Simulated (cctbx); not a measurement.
# Diagnosing a refinement

Cell a = 8.9400 Å, b = 8.9400 Å, c = 6.5340 Å, α = 90.00°, β = 90.00°, γ = 120.00°; space group P6_3/mcm (no. 193). The compound is Y5Sn3H.

Simulated single-crystal data (cctbx): Mo Kα, λ = 0.71073 Å, to d = 0.65 Å, 70 % of the full sphere, strongest reflection 40000 counts, noise from counting, a 1.5 % proportional error and a noise floor of 4 counts (s.d.); no absorption.

An isotropic refinement with weights 1/σ² prints:

```text
Rint 0.022, 342 unique reflections to 0.65 A
cycle     R1     wR2    GooF  max shift (A)
   1  0.8413  0.9811  88.094   0.75005
  10  0.1672  0.3954  35.503   0.00003
final R1 0.1669 wR2 0.3951 GooF 35.478  parameters 6  data/parameter 57.0
atom        x        y        z      Ueq    occ   su(xyz)  su(Uiso or U11)
Sn1    0.25890  0.25890  0.75000   0.0163  1.000  0.00059  0.0013
Y1     0.60686  0.60686  0.75000   0.0001  1.000  0.00052  0.0010
Y2     0.33333  0.66667  0.00000   0.0054  1.000  0.00000  0.0012
H1     0.00000  0.00000  0.50000   0.0001  1.000  0.00000  0.2648
difference map: max 56.61 min -7.50 rms 2.48
Q1    0.0000  0.3930  0.7500    6   58.04  0.00 A from Y1
Q2    0.0000  0.3552  0.2500    6    8.55  0.86 A from Sn1
Q3    0.1137  0.3728  0.2500   12    7.80  1.02 A from Sn1
Q4    0.2722  0.6361  0.0000   12    4.65  0.47 A from Y2
Q5    0.0526  0.1706  0.2500   12    4.45  1.10 A from Sn1
Q6    0.3333  0.6667  0.0779    8    3.88  0.51 A from Y2
```

**Question.** Can this result stand? If not, what is the likely fault?

Mend it. The fault: start far from the minimum. Against the right model at the same level, R1 goes from 0.0053 to 0.1669 and GooF from 0.98 to 35.48, U of Y2 shrinks from 0.0105 to 0.0054 Å² and the top difference peak, 58.0 e/Å³, lies on Y1. Least squares finds the nearest minimum, not the best.

The compound is Y5Sn3H. The right model at the same level gives:

```text
Rint 0.022, 342 unique reflections to 0.65 A
cycle     R1     wR2    GooF  max shift (A)
   1  0.1417  0.2946  26.457   0.03586
   2  0.0053  0.0109   0.979   0.00000
final R1 0.0053 wR2 0.0109 GooF 0.979  parameters 6  data/parameter 57.0
atom        x        y        z      Ueq    occ   su(xyz)  su(Uiso or U11)
Sn1    0.39289  0.39289  0.75000   0.0081  1.000  0.00001  0.0000
Y1     0.74131  0.74131  0.75000   0.0081  1.000  0.00002  0.0000
Y2     0.33333  0.66667  0.00000   0.0105  1.000  0.00000  0.0000
H1     0.00000  0.00000  0.50000   0.0245  1.000  0.00000  0.0125
difference map: max 0.30 min -0.26 rms 0.07
Q1    0.0000  0.0691  0.5394   12    0.30  0.67 A from H1
Q2    0.0000  0.0000  0.5000    2    0.27  0.00 A from H1
Q3    0.0000  0.4404  0.2500    6    0.27  0.43 A from Sn1
Q4    0.2680  0.6120  0.2500   12    0.26  1.72 A from Y2
Q5    0.1732  0.3534  0.6296   24    0.26  1.56 A from Y1
Q6    0.0816  0.1777  0.6242   24    0.24  1.50 A from Y1
```

The model was made for the exercise: a known structure type with other elements put in, its volume estimated, not relaxed; displacement parameters are assumed.

Run times and hardware (cctbx, Y5Sn3H), all on 1 thread of Arm Neoverse V2, shared host:

| run | wall time |
| --- | --- |
| refinement | 0.36 s |
| refinement (altered settings) | 0.67 s |

[Middle refinement cycles are left out of these outputs.]

[Logs are printed without paths, hosts, clocks, repeated set-up lines and the standing remarks that a program may print on its own settings, such as how far it seeks lower states.]
